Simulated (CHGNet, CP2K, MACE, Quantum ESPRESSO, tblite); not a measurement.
# Site energies of a vacancy of Si in random rutile alloy of IrO2 and SiO2 (96 atoms) across programs

At which of several sites of random rutile alloy of IrO2 and SiO2 (96 atoms) does a vacancy of Si cost least, and do cheaper methods find the same site as plane waves?

Results are calculated, not measured.

### 1. Set-up

The cell holds 96 atoms (28 Si, 64 O and 4 Ir), with edges of 8.44, 8.44 and 10.90 Å. Recipe: rutile IrO2, 2 x 2 x 4 conventional cells, 28 of 32 Ir sites given to Si at random (x = 0.875), lattice by Vegard's rule (cell 4.219, 4.219, 2.726, 90, 90, 90); every coordinate displaced by a Gaussian of 0.07 Å. Then the atoms were relaxed with MACE MP-0b3 medium in the fixed cell.

### 2. The reference input

Quantum ESPRESSO 7.5: Kohn-Sham DFT, PBE, SSSP efficiency 1.3.0 pseudopotentials, plane waves. Its input, pw.in, for the unchanged cell:

```
&control
  calculation = 'scf'
  pseudo_dir = './pseudo'
  outdir = './tmp'
  disk_io = 'none'
  tprnfor = .true.
  tstress = .true.
/
&system
  ibrav = 0
  nat = 96
  ntyp = 3
  ecutwfc = 60
  ecutrho = 480
  nosym = .true.
  occupations = 'smearing'
  smearing = 'fd'
  degauss = 0.003675
/
&electrons
  conv_thr = 4.8e-07
  electron_maxstep = 100
  mixing_beta = 0.2
  mixing_mode = 'local-TF'
  diagonalization = 'david'
/
ATOMIC_SPECIES
Si 28.085 Si.upf
O 15.999 O.upf
Ir 192.217 Ir.upf
CELL_PARAMETERS angstrom
8.43780 0.00000 0.00000
0.00000 8.43780 0.00000
0.00000 0.00000 10.90440
ATOMIC_POSITIONS crystal
Si 0.00364 0.99441 0.99950
Si 0.24673 0.24435 0.12373
O 0.15355 0.14939 0.00139
O 0.34486 0.34348 0.00164
[... 90 atom lines left out ...]
O 0.59412 0.89293 0.87533
O 0.90716 0.60457 0.87518
K_POINTS gamma
```

```console
$ OMP_NUM_THREADS=1 mpirun -np 4 pw.x -in pw.in > output.txt
```

Elapsed: 3.7 min, on 4 MPI ranks of Arm Neoverse V2, shared host; peak memory 2.8 GiB.

It converged with an r.m.s. force component of 0.35 eV/Å and a pressure of 12 GPa.

### 3. Levels of theory

The levels share the cells and solve them as single points, though not every level runs every cell. CPU time is summed over a level's finished runs, on a host shared with the other runs, so it is rough; the force column is the median over cells of the r.m.s. difference of force components from the reference.

```
                level                      basis or training data  k-points  runs finished  CPU time  peak memory (GiB)  force difference (meV/Å)
              QE, PBE     plane waves, SSSP efficiency, 60/480 Ry         Γ         4 of 4    51 min                2.8                 reference
CP2K double zeta, PBE  DZVP-MOLOPT-SR, GTH-PBE potentials, 600 Ry         Γ         3 of 3         -                  -                        78
      tblite GFN1-xTB  tight binding with its own dispersion term         Γ         3 of 3         -                  -                       453
         CHGNet 0.3.0          trained on PBE(+U) plane-wave data         -         4 of 4         -                  -                       254
   MACE MP-0b3 medium          trained on PBE(+U) plane-wave data         -         4 of 4         -                  -                       437
```

The reference's own r.m.s. force component runs from 350 to 475 meV/Å over these cells. MACE MP-0b3 medium relaxed the atoms, so in the cells that it relaxed its own forces are small, and its entry isn't an independent test there.

### 4. The sites

Each changed cell was relaxed with MACE MP-0b3 medium before the single points. Neighbours are the site's nearest atoms before the change.

```
site  nearest atoms  their mean distance (Å)  atoms within 6 Å  largest move on relaxing (Å)  longest force left in the reference (eV/Å)
Si61             O6                     1.78               102                          0.18                                        1.76
Si31             O6                     1.79               103                          0.17                                        1.82
Si26             O6                     1.77               104                          0.16                                        2.14
```

### 5. Site energies

All changed cells hold the same atoms, so within one level their energies compare with no chemical potential. Energies in eV, less that of Si61, the reference's cheapest site; the last column is the largest deviation from the reference once each row's mean is taken off.

| level | Si61 | Si31 | Si26 | cheapest | largest deviation |
| --- | --- | --- | --- | --- | --- |
| QE, PBE | 0.00 | 0.60 | 0.89 | Si61 | - |
| CP2K double zeta, PBE | 0.00 | 0.67 | 0.92 | Si61 | 0.03 |
| tblite GFN1-xTB | 0.00 | 0.11 | 0.35 | Si61 | 0.34 |
| CHGNet 0.3.0 | 0.00 | 0.30 | 0.50 | Si61 | 0.23 |
| MACE MP-0b3 medium | 0.00 | 0.00 | 0.33 | Si61 | 0.39 |

### 6. Outcome

In the reference the cheapest site is Si61 (O6) and the dearest Si26 (O6), 0.89 eV higher. All 4 other levels pick the same cheapest site, and all give the whole order. CP2K double zeta, PBE follows the reference most closely (0.03 eV at worst) and MACE MP-0b3 medium least (0.39 eV).

The other programs at PBE deviate by 0.03 eV at most, the learned potentials by 0.23 to 0.39 eV.

Caveats: The geometries are those of MACE MP-0b3 medium; forces of up to 2.1 eV/Å remain in the reference, so relaxing in DFT would lower the energies, by amounts that can differ from site to site and can change the order. For MACE MP-0b3 medium alone these are relaxed energies. Defects interact with their periodic images. Neighbours of a vacancy can rebond in unlike ways from site to site, which enters the differences. The reference has no spin polarisation, so cut bonds at a vacancy can't carry moments. Only 3 of the 28 Si sites are compared. Learned potentials don't solve for electrons, so the charge or spin state of a defect can't be set in them. The reference has no spin polarisation, so moments on Ir can't form in it, and no Hubbard term. The reference samples only Γ, in a cell whose shortest periodic width is 8 Å. Spin–orbit coupling is left out, which matters for the levels of the heavy elements. The reference isn't exact: its cutoffs and mesh weren't converged further here. The learned potentials mimic data converged in k, so the sampling error of the reference's coarse mesh counts against them here, while programs on the same mesh share it. Where levels are smeared, the DFT runs use Fermi–Dirac occupations at 580 K (0.05 eV), and energies are free energies.

[Logs are printed without paths, hosts, clocks, repeated set-up lines and the standing remarks that a program may print on its own settings, such as how far it seeks lower states.]

[Hosts, paths, dates, database ids (printed as entryN), source tags and the programs' standing remarks are cut or masked in the printed files.]
